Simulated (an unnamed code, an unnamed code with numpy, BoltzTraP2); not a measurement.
# Calculated records

### Ca2TeSe (invented, alpha-NaFeO2 type): polar coupling, polarons and model mobilities

It takes space group R-3m (No. 166, trigonal). The conventional cell has a = 4.293 Å, b = 4.293 Å, c = 21.130 Å, α = 90.00°, β = 90.00°, γ = 120.00°. Nearest to Se lie 6 Ca at 2.97 Å. Nearest to Te lie 6 Ca at 3.11 Å. Nearest to Ca lie 3 Se at 2.97 Å and 3 Te at 3.11 Å. Farther neighbours and most contacts between anions are not listed.

```xyz
4
Lattice="2.1464 1.2392 7.0432 -2.1464 1.2392 7.0432 0.0000 -2.4784 7.0432" Properties=species:S:1:pos:R:3 pbc="T T T"
Se    2.1464    1.2392    7.0432
Te    0.0000    0.0000   10.5648
Ca    0.0000    0.0000    5.3992
Ca    0.0000    0.0000   15.7304
```

```yaml
method: DFT PBEsol, scalar-relativistic, plane waves, PAW
program: the unnamed code and the unnamed code with numpy post-processing
settings_of_one_run: cutoff 420 eV, 9×9×9 k-mesh, fixed occupations
cost: 3 runs, 7.1 min in all on 2 threads of Intel Xeon Platinum 8488C (Sapphire Rapids), shared host (the runs of this entry)
notes: The structure was built from a prototype and need not be the compound’s stable phase. The continuum model cannot tell whether a carrier traps itself on a few atoms, as holes do in many halides and oxides. Two models stand side by side: the polaron model dresses the carrier and counts polar modes alone, while the relaxation-time model keeps the bare mass and adds acoustic and impurity scattering, so their mobilities need not agree. Hellwarth’s formula also reads low where kT is well under the phonon energy, by about 3kT/2ħω. These are closed-form models on parabolic, isotropic bands, good for trends. They leave out intervalley, optical deformation and piezoelectric scattering, so where polar coupling is weak the mobilities can be several times too high, for holes up to ten times. Semilocal functionals usually give gaps that are too small, and light masses that are too light along with them. Spin–orbit coupling is left out, which can shift and split bands of the heavier elements. The structure was built on a prototype and is not known to exist; its stability against other structures was not tested.
electron_polaron: α = 1.08, binding 32.4 meV, Hellwarth mobility (polar modes) 79.8 cm²/Vs at 300 K
hole_polaron: α = 1.19, binding 35.5 meV, Hellwarth mobility (polar modes) 45.4 cm²/Vs at 300 K
electron_mobility_model_300_k_1e17_cm_minus3: 106 cm²/Vs
hole_mobility_model_300_k_1e17_cm_minus3: 59.8 cm²/Vs
electron_hydrogenic_level: 30.8 meV, effective-mass donor or acceptor, conductivity mass and static constant
electron_bohr_radius: 18.7 Å
hole_hydrogenic_level: 48.4 meV, effective-mass donor or acceptor, conductivity mass and static constant
hole_bohr_radius: 11.9 Å
froehlich_estimate_of_the_gap_shift: -66.6 meV, zero-point, weak-coupling estimate
wannier_exciton_binding: 70.3, 18.8 meV, with eps_inf and with eps_static
```

The relaxation-time mobilities include in-scattering, computed again from the inputs after a first pass without it. Both carriers couple with intermediate strength, and form large polarons of raised mass.

[Launcher and loader lines and one remark on files are left out of these logs.]

[Logs are printed without paths, hosts, clocks, repeated set-up lines and the standing remarks that a program may print on its own settings, such as how far it seeks lower states.]

[Hosts, paths, dates, database ids (printed as entryN), source tags and the programs' standing remarks are cut or masked in the printed files.]
